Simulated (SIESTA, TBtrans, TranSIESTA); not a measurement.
# Green-function transport: Ge chain with one bond drawn out by 2.0 Å

How does Ge chain with one bond drawn out by 2.0 Å carry current as the voltage rises? The current runs along the third cell vector; the first and last atoms are layers of the leads.

Calculated with SIESTA 5.4.2, TranSIESTA 5.4.2 and TBtrans 5.4.2; PBE, numerical atomic orbitals (SZP), PseudoDojo norm-conserving files converted to PSML; Green functions with half-infinite leads, in the first sound run; inputs show where later runs differ.

**1. The starting structure**

The cell holds 12 atoms: 12 Ge. Cell: a = 9.000 Å, b = 9.000 Å, c = 30.200 Å, α = 90.0°, β = 90.0°, γ = 90.0°. Regions: left electrode layer, 4 atoms (4 Ge); scattering region, 4 atoms (4 Ge); right electrode layer, 4 atoms (4 Ge). Vacuum lies along a and b. The structure's axis is c.

Coordinates:

```xyz
12
Lattice="9.0000 0.0000 0.0000 0.0000 9.0000 0.0000 0.0000 0.0000 30.2000" Properties=species:S:1:pos:R:3
Ge    4.5000    4.5000    1.1750
Ge    4.5000    4.5000    3.5250
Ge    4.5000    4.5000    5.8750
Ge    4.5000    4.5000    8.2250
Ge    4.5000    4.5000   10.5750
Ge    4.5000    4.5000   12.9250
Ge    4.5000    4.5000   17.2750
Ge    4.5000    4.5000   19.6250
Ge    4.5000    4.5000   21.9750
Ge    4.5000    4.5000   24.3250
Ge    4.5000    4.5000   26.6750
Ge    4.5000    4.5000   29.0250
```

**2. The electrode**

The half-infinite leads enter through self-energies, which come from the Hamiltonian of one bulk principal layer. This run also gives the lead's Fermi level, to which the junction is matched.

ELEC.fdf reads:

```
SystemLabel ELEC
NumberOfAtoms 4
NumberOfSpecies 1
%block ChemicalSpeciesLabel
  1 32 Ge
%endblock ChemicalSpeciesLabel
LatticeConstant 1.0 Ang
%block LatticeVectors
  9.000000 0.000000 0.000000
  0.000000 9.000000 0.000000
  0.000000 0.000000 9.400000
%endblock LatticeVectors
AtomicCoordinatesFormat Ang
%block AtomicCoordinatesAndAtomicSpecies
  4.500000 4.500000 1.175000 1
  4.500000 4.500000 3.525000 1
  4.500000 4.500000 5.875000 1
  4.500000 4.500000 8.225000 1
%endblock AtomicCoordinatesAndAtomicSpecies
XC.Functional GGA
XC.Authors PBE
PAO.BasisSize SZP
PAO.EnergyShift 0.01 Ry
PAO.SplitNorm 0.15
Mesh.Cutoff 250 Ry
ElectronicTemperature 300 K
Spin non-polarized
MaxSCFIterations 200
SCF.MustConverge true
SCF.DM.Tolerance 0.0001
SCF.H.Tolerance 0.001 eV
SCF.Mixer.Method Pulay
SCF.Mixer.Weight 0.1
SCF.Mixer.History 10
WriteMullikenPop 1
%block kgrid.MonkhorstPack
  1 0 0 0.0
  0 1 0 0.0
  0 0 32 0.0
%endblock kgrid.MonkhorstPack
Diag.ParallelOverK true
TS.HS.Save true
TS.DE.Save true
```

The run is started by

```bash
> OMP_NUM_THREADS=1 mpirun -n 2 siesta ELEC.fdf > main.lead.out
```

Output:

```text
[set-up: chosen lines alone; mixer, timer, moment and ruler lines and repeats of a warning are left out throughout]
                           *  WELCOME TO SIESTA  *
reinit: Reading from file ELEC.fdf
reinit: System Label: ELEC
Semicore shell(s) with 10 electrons included in the valence for Ge
%block PAO.Basis                 # Define Basis set
# WARNING: This information might be incomplete!
Ge                    4                    # Species label, number of l-shells
 n=4   0   1                         # n, l, Nzeta
   5.264
   1.000
 n=4   1   1                         # n, l, Nzeta
   6.996
   1.000
 n=3   2   1                         # n, l, Nzeta
   2.782
   1.000
 n=4   2   1                         # n, l, Nzeta
   6.996
   1.000
%endblock PAO.Basis
siesta: System type = chain
initatomlists: Number of atoms, orbitals, and projectors:      4    56    72
redata: Spin configuration                          = none
redata: Mesh Cutoff                                 =   250.0000 Ry
redata: Max. number of SCF Iter                     =      200
Total number of electrons:    56.000000
siesta: k-grid: Number of k-points = 17
Attempting to read DM from file... Failed...
InitMesh: MESH = 90 x 90 x 90 = 729000
InitMesh: Mesh cutoff (required, used) =   250.000   253.356 Ry
[...]
iscf     Eharris(eV)        E_KS(eV)     FreeEng(eV)     dDmax    Ef(eV) dHmax(eV)
   scf:    1    -9709.959464    -9708.768554    -9708.775874  0.455750 -3.978764  3.047893
   scf:    2    -9708.837672    -9708.803380    -9708.811774  0.009469 -4.090826  2.664537
   scf:    3    -9708.984593    -9708.902151    -9708.910302  0.053730 -4.841687  0.119105
   scf:    4    -9708.901558    -9708.901995    -9708.909765  0.007593 -4.925320  0.179625
   scf:    5    -9708.902507    -9708.902323    -9708.910445  0.005223 -4.862307  0.007492
   scf:    6    -9708.902311    -9708.902317    -9708.910445  0.000225 -4.859829  0.001695
   scf:    7    -9708.902326    -9708.902322    -9708.910446  0.000104 -4.860615  0.000563
mix: Pulay -- inversion failed, > SVD [rank/size] 3 / 6
   scf:    8    -9708.902321    -9708.902321    -9708.910446  0.000005 -4.860561  0.000400
SCF Convergence by DM+H criterion
max |DM_out - DM_in|         :     0.0000053206
max |H_out - H_in|      (eV) :     0.0004001488
SCF cycle converged after 8 iterations
[...]
siesta: E_KS(eV) =            -9708.9023
[...]
Max    0.003526    constrained
[...]
siesta: Final energy (eV):
siesta:  Band Struct. =   -1315.085350
siesta:       Kinetic =    7329.816354
siesta:       Hartree =    7286.832687
siesta:         Edftu =       0.000000
siesta:       Eso     =       0.000000
siesta:    Ext. field =       0.000000
siesta:         Exch. =   -2248.275193
siesta:         Corr. =    -122.550593
siesta:     Bulk bias =       0.000000
siesta:   Exch.-corr. =   -2370.825785
siesta:  Ion-electron =  -21641.578691
siesta:       Ion-ion =    -313.146885
siesta:       Ekinion =       0.000000
siesta: D3 dispersion =       0.000000
siesta:         Total =   -9708.902321
siesta:         Fermi =      -4.860561
[...]
WARNING: BASIS_ENTHALPY and BASIS_HARRIS_ENTHALPY files are deprecated. They will be removed in future releases.
[...]
Mulliken Atomic Populations:
Atom #   charge [q] valence [e]  Species
     1    -0.000000   14.000000  Ge
     2     0.000000   14.000000  Ge
     3    -0.000000   14.000000  Ge
     4     0.000000   14.000000  Ge
--------------------
 Total     0.000000
[...]
Job completed
Job completed
```

It took 4.9 s on 2 MPI ranks of Arm Neoverse V1, shared host; peak memory 0.41 GiB.

Numbers from this step:

| Item | Value |
| --- | --- |
| free energy | -9708.9104 eV |
| Fermi energy | -4.861 eV |
| orbitals | 56 |
| largest coupling past the next principal layer | 0 eV |

SIESTA lists orbital radii in bohr. The longest on the lead's atoms, 7.00 bohr, is 3.70 Å, so two such orbitals overlap up to 7.40 Å; the nearest atoms of layers two apart are 11.75 Å apart. The projectors of the pseudopotentials let the Hamiltonian reach a little farther than the overlap.

A principal layer may touch only the next one. The stored Hamiltonian has no element past the next layer.

**3. Self-consistent junction, 0 V, case first run**

This step: PBE, numerical atomic orbitals (SZP), PseudoDojo norm-conserving files converted to PSML; open system by non-equilibrium Green functions (TranSIESTA 5.4.2).

Now the junction itself. A periodic cycle gives a start, then the density is found from Green functions with open boundaries, summed on a complex contour that starts below the deepest valence shell.

DEV.fdf reads:

```
SystemLabel DEV
NumberOfAtoms 12
NumberOfSpecies 1
%block ChemicalSpeciesLabel
  1 32 Ge
%endblock ChemicalSpeciesLabel
LatticeConstant 1.0 Ang
%block LatticeVectors
  9.000000 0.000000 0.000000
  0.000000 9.000000 0.000000
  0.000000 0.000000 30.200000
%endblock LatticeVectors
AtomicCoordinatesFormat Ang
%block AtomicCoordinatesAndAtomicSpecies
  4.500000 4.500000 1.175000 1
  4.500000 4.500000 3.525000 1
  4.500000 4.500000 5.875000 1
  4.500000 4.500000 8.225000 1
  4.500000 4.500000 10.575000 1
  4.500000 4.500000 12.925000 1
  4.500000 4.500000 17.275000 1
  4.500000 4.500000 19.625000 1
  4.500000 4.500000 21.975000 1
  4.500000 4.500000 24.325000 1
  4.500000 4.500000 26.675000 1
  4.500000 4.500000 29.025000 1
%endblock AtomicCoordinatesAndAtomicSpecies
XC.Functional GGA
XC.Authors PBE
PAO.BasisSize SZP
PAO.EnergyShift 0.01 Ry
PAO.SplitNorm 0.15
Mesh.Cutoff 250 Ry
ElectronicTemperature 300 K
Spin non-polarized
MaxSCFIterations 200
SCF.MustConverge true
SCF.DM.Tolerance 0.002
SCF.H.Tolerance 0.03 eV
TS.SCF.DM.Tolerance 0.0001
TS.SCF.H.Tolerance 2.205e-04 Ry
SCF.Mixer.Method Pulay
SCF.Mixer.Weight 0.1
SCF.Mixer.History 10
WriteMullikenPop 1
%block kgrid.MonkhorstPack
  1 0 0 0.0
  0 1 0 0.0
  0 0 5 0.0
%endblock kgrid.MonkhorstPack
%block TS.Elecs
  Left
  Right
%endblock TS.Elecs
%block TS.Elec.Left
  HS ELEC.TSHS
  DM-init bulk
  chemical-potential Left
  semi-inf-direction -A3
  electrode-position 1
  bulk true
  Eta 0.0001 eV
  Out-of-core true
  tbt.Out-of-core false
%endblock TS.Elec.Left
%block TS.Elec.Right
  HS ELEC.TSHS
  DM-init bulk
  chemical-potential Right
  semi-inf-direction +A3
  electrode-position end -1
  bulk true
  Eta 0.0001 eV
  Out-of-core true
  tbt.Out-of-core false
%endblock TS.Elec.Right
%block TS.ChemPots
  Left
  Right
%endblock TS.ChemPots
%block TS.ChemPot.Left
  mu V/2
  contour.eq
    begin
      C-Left
      T-Left
    end
%endblock TS.ChemPot.Left
%block TS.Contour.C-Left
  part circle
  from -50.0 eV + V/2 to -10 kT + V/2
  points 25
  method g-legendre
%endblock TS.Contour.C-Left
%block TS.Contour.T-Left
  part tail
  from prev to inf
  points 10
  method g-fermi
%endblock TS.Contour.T-Left
%block TS.ChemPot.Right
  mu -V/2
  contour.eq
    begin
      C-Right
      T-Right
    end
%endblock TS.ChemPot.Right
%block TS.Contour.C-Right
  part circle
  from -50.0 eV - V/2 to -10 kT - V/2
  points 25
  method g-legendre
%endblock TS.Contour.C-Right
%block TS.Contour.T-Right
  part tail
  from prev to inf
  points 10
  method g-fermi
%endblock TS.Contour.T-Right
TS.Elecs.Neglect.Principal true
TS.Contours.Eq.Pole 2.5 eV
%block TS.Contours.nEq
  neq
%endblock TS.Contours.nEq
%block TS.Contour.nEq.neq
  part line
  from -|V|/2 - 5 kT to |V|/2 + 5 kT
  delta 0.02 eV
  method mid-rule
%endblock TS.Contour.nEq.neq
SaveElectrostaticPotential true
DM.UseSaveDM true
SolutionMethod transiesta
TS.Voltage 0 eV
TS.SCF.dQ.Converge false
TS.Contours.nEq.Eta 0.005 eV
```

The run is started by

```bash
> OMP_NUM_THREADS=1 mpirun -n 2 siesta DEV.fdf > main.scf0.out
```

Output:

```text
[set-up: chosen lines alone; mixer, timer, moment and ruler lines and repeats of a warning are left out throughout]
                           *  WELCOME TO SIESTA  *
reinit: Reading from file DEV.fdf
reinit: System Label: DEV
Semicore shell(s) with 10 electrons included in the valence for Ge
# WARNING: This information might be incomplete!
siesta: System type = chain
initatomlists: Number of atoms, orbitals, and projectors:     12   168   216
redata: Spin configuration                          = none
redata: Mesh Cutoff                                 =   250.0000 Ry
redata: Max. number of SCF Iter                     =      200
Total number of electrons:   168.000000
siesta: k-grid: Number of k-points = 3
ts: Voltage                                         =    0.0000 Volts
ts: Electronic temperature                          =  300.000000 K
ts: Solution method                                 =    BTD
ts:           >> Electrodes <<
ts: >> Left
ts:   Semi-infinite direction for electrode         = negative wrt. E3
ts:   Chemical shift                                =    0.000000 eV
ts:   Electronic temperature                        =  300.000000 K
ts:   Bulk H, S in electrode region                 =    T
ts: >> Right
ts:   Semi-infinite direction for electrode         = positive wrt. E3
ts:   Chemical shift                                =    0.000000 eV
ts:   Electronic temperature                        =  300.000000 K
ts:   Bulk H, S in electrode region                 =    T
ts:            >> Residual contour <<
ts:    Number of poles                              =   16
ts:          >> Equilibrium contour <<
 Left principal cell is perfect!
 Right principal cell is perfect!
Attempting to read DM, EDM from TSDE file... Failed...
Attempting to read DM from file... Failed...
transiesta: Initialization run using siesta
InitMesh: MESH = 90 x 90 x 288 = 2332800
InitMesh: Mesh cutoff (required, used) =   250.000   251.347 Ry
[...]
iscf     Eharris(eV)        E_KS(eV)     FreeEng(eV)     dDmax    Ef(eV) dHmax(eV)
   scf:    1   -29126.787441   -29124.113563   -29124.134935  0.555847 -3.967746  8.280624
   scf:    2   -29120.204950   -29124.067498   -29124.104669  0.156592 -4.261724  4.633876
   scf:    3   -29123.797928   -29125.201388   -29125.246970  0.093858 -4.168531  5.232926
   scf:    4   -29125.539394   -29125.437149   -29125.506617  0.063715 -4.421324  4.405757
   scf:    5   -29125.841799   -29125.808452   -29125.880425  0.043661 -4.722255  1.145987
   scf:    6   -29125.783448   -29125.826118   -29125.908090  0.054696 -4.952678  0.791367
   scf:    7   -29125.450606   -29125.669249   -29125.750486  0.019167 -4.955114  2.007892
   scf:    8   -29125.924865   -29125.851750   -29125.933175  0.026723 -4.941154  0.466766
   scf:    9   -29125.754416   -29125.834946   -29125.913785  0.020614 -4.938514  0.773407
   scf:   10   -29125.866839   -29125.853891   -29125.933013  0.009321 -4.942946  0.499488
   scf:   11   -29125.852061   -29125.852986   -29125.932091  0.000262 -4.943097  0.523490
   scf:   12   -29125.862954   -29125.863014   -29125.942458  0.005967 -4.937480  0.020602
   scf:   13   -29125.862797   -29125.862920   -29125.942474  0.000596 -4.938379  0.010908
SCF Convergence by DM+H criterion
max |DM_out - DM_in|         :     0.0005957588
max |H_out - H_in|      (eV) :     0.0109076648
SCF cycle converged after 13 iterations
[...]
*  WELCOME TO TRANSIESTA  *
[...]
transiesta: Initializing bulk DM in electrodes.
[...]
transiesta: Charge distribution, target =    168.00000
Total charge                  [Q]  :    168.06485
Device                        [D]  :     55.18665
Left                          [E1] :    55.20178
Left                 / device [C1] :     0.83821
Right                         [E2] :    55.20178
Right                / device [C2] :     0.83821
Other                         [O]  :      0.79822
Excess charge                [dQ]  :  6.48542E-02
ts-q:         D        E1        C1        E2        C2         dQ
ts-q:    54.893    55.202     0.862    55.202     0.862 -0.182E+00
[...]
iscf     Eharris(eV)        E_KS(eV)     FreeEng(eV)     dDmax    Ef(eV) dHmax(eV)
ts-scf:    1   -33461.381659   -33462.629203   -33462.629203  0.045788 -4.938379  1.983224
ts-q:    55.643    55.202     0.834    55.202     0.834  0.512E+00
ts-scf:    2   -33466.869467   -33465.635546   -33465.635546  0.108079 -4.938379  3.979866
ts-q:    55.172    55.202     0.837    55.202     0.837  0.481E-01
ts-scf:    3   -33461.332326   -33463.679420   -33463.679420  0.064000 -4.938379  0.375847
ts-q:    55.103    55.202     0.830    55.202     0.830 -0.351E-01
ts-scf:    4   -33462.611228   -33463.157919   -33463.157919  0.008913 -4.938379  0.242995
ts-q:    55.210    55.202     0.819    55.202     0.819  0.503E-01
ts-scf:    5   -33463.817311   -33463.494657   -33463.494657  0.013109 -4.938379  0.483469
ts-q:    55.366    55.202     0.819    55.202     0.819  0.206E+00
ts-scf:    6   -33464.920172   -33464.250946   -33464.250946  0.015596 -4.938379  1.495028
ts-q:    55.015    55.202     0.819    55.202     0.819 -0.144E+00
ts-scf:    7   -33460.369302   -33462.475267   -33462.475267  0.034568 -4.938379  0.767344
ts-q:    55.047    55.202     0.819    55.202     0.819 -0.113E+00
ts-scf:    8   -33462.822099   -33462.643880   -33462.643880  0.003651 -4.938379  0.567414
ts-q:    55.135    55.202     0.819    55.202     0.819 -0.264E-01
ts-scf:    9   -33463.567154   -33463.104336   -33463.104336  0.008882 -4.938379  0.048128
ts-q:    55.114    55.202     0.819    55.202     0.819 -0.460E-01
ts-scf:   10   -33462.905479   -33463.007582   -33463.007582  0.004353 -4.938379  0.152054
ts-q:    55.129    55.202     0.819    55.202     0.819 -0.306E-01
ts-scf:   11   -33463.172602   -33463.088888   -33463.088888  0.001595 -4.938379  0.047725
ts-q:    55.133    55.202     0.819    55.202     0.819 -0.265E-01
ts-scf:   12   -33463.128708   -33463.108468   -33463.108468  0.000459 -4.938379  0.018286
ts-q:    55.134    55.202     0.819    55.202     0.819 -0.261E-01
ts-scf:   13   -33463.113110   -33463.110752   -33463.110752  0.000070 -4.938379  0.014609
ts-q:    55.135    55.202     0.819    55.202     0.819 -0.247E-01
ts-scf:   14   -33463.125173   -33463.117848   -33463.117848  0.000180 -4.938379  0.004011
ts-q:    55.136    55.202     0.819    55.202     0.819 -0.242E-01
ts-scf:   15   -33463.123714   -33463.120735   -33463.120735  0.000065 -4.938379  0.000050
SCF Convergence by DM+H criterion
max |DM_out - DM_in|         :     0.0000650354
max |H_out - H_in|      (eV) :     0.0000504229
     Q(TS) - Q(dev)          :    -0.0241565671
SCF cycle converged after 15 iterations
[...]
siesta: E_KS(eV) =           -29125.9660
[...]
Max    0.856497    constrained
[...]
Max    0.856497    constrained
[...]
transiesta: Charge distribution, target =    168.00000
Total charge                  [Q]  :    167.97584
Device                        [D]  :     55.13584
Left                          [E1] :    55.20178
Left                 / device [C1] :     0.81911
Right                         [E2] :    55.20178
Right                / device [C2] :     0.81911
Other                         [O]  :      0.79822
Excess charge                [dQ]  : -2.41566E-02
[...]
siesta: Final energy (eV):
siesta:  Band Struct. =   -3943.433437
siesta:       Kinetic =   21988.839110
siesta:       Hartree =   21782.864121
siesta:         Edftu =       0.000000
siesta:       Eso     =       0.000000
siesta:    Ext. field =       0.000000
siesta:         Exch. =   -6743.851939
siesta:         Corr. =    -367.098337
siesta:     Bulk bias =       0.000000
siesta:   Exch.-corr. =   -7110.950276
siesta:  Ion-electron =  -64769.177477
siesta:       Ion-ion =   -1017.541433
siesta:       Ekinion =       0.000000
siesta: D3 dispersion =       0.000000
siesta:         Total =  -29125.965955
ts:         E-dN  =       0.000000
ts:     Band Stru =   -1313.970027
ts:       Kinetic =    7334.440920
ts:      Ion-elec =  -54451.934068
ts:         Total =  -33463.120735
siesta:         Fermi =      -4.938379
siesta: Atomic forces (eV/Ang):
siesta:      1    0.000000    0.000000    0.003708
siesta:      2   -0.000000   -0.000000    0.006914
siesta:      3    0.000000   -0.000000   -0.033521
siesta:      4   -0.000000   -0.000000    0.572942
siesta:      5    0.000000   -0.000000    0.139803
siesta:      6   -0.000000    0.000000    0.856497
siesta:      7   -0.000000    0.000000   -0.856497
siesta:      8   -0.000000   -0.000000   -0.139803
siesta:      9    0.000000    0.000000   -0.572943
siesta:     10   -0.000000   -0.000000    0.033522
siesta:     11    0.000000   -0.000000   -0.006914
siesta:     12   -0.000000   -0.000000   -0.003708
siesta: ----------------------------------------
siesta:    Tot    0.000000   -0.000000   -0.000000
[...]
WARNING: BASIS_ENTHALPY and BASIS_HARRIS_ENTHALPY files are deprecated. They will be removed in future releases.
[...]
Mulliken Atomic Populations:
Atom #   charge [q] valence [e]  Species
     1    -0.000000   14.000000  Ge
     2    -0.000000   14.000000  Ge
     3     0.001251   13.998749  Ge
     4    -0.011699   14.011699  Ge
     5    -0.047290   14.047290  Ge
     6     0.069816   13.930184  Ge
     7     0.069816   13.930184  Ge
     8    -0.047290   14.047290  Ge
     9    -0.011699   14.011699  Ge
    10     0.001251   13.998749  Ge
    11    -0.000000   14.000000  Ge
    12     0.000000   14.000000  Ge
--------------------
 Total     0.024157
[...]
dhscf: Vacuum level (max, mean) =    0.072237   -0.070687 eV
[...]
Job completed
Job completed
```

It took 37 s on 2 MPI ranks; peak memory 0.66 GiB.

Numbers from this step:

| Quantity | Value |
| --- | --- |
| orbitals | 168 |
| excess charge of the open region | -0.0242 e |

The open region is not held to a fixed charge; it ends 0.024 electron under neutrality, which is small.

(Part 1 of 4 ends here.)

[Logs are printed without paths, hosts, clocks, repeated set-up lines and the standing remarks that a program may print on its own settings, such as how far it seeks lower states.]

[Hosts, paths, dates, database ids (printed as entryN), source tags and the programs' standing remarks are cut or masked in the printed files.]

[The hand estimate by Mott's formula is printed only where it lies within 25 % of the full integral.]
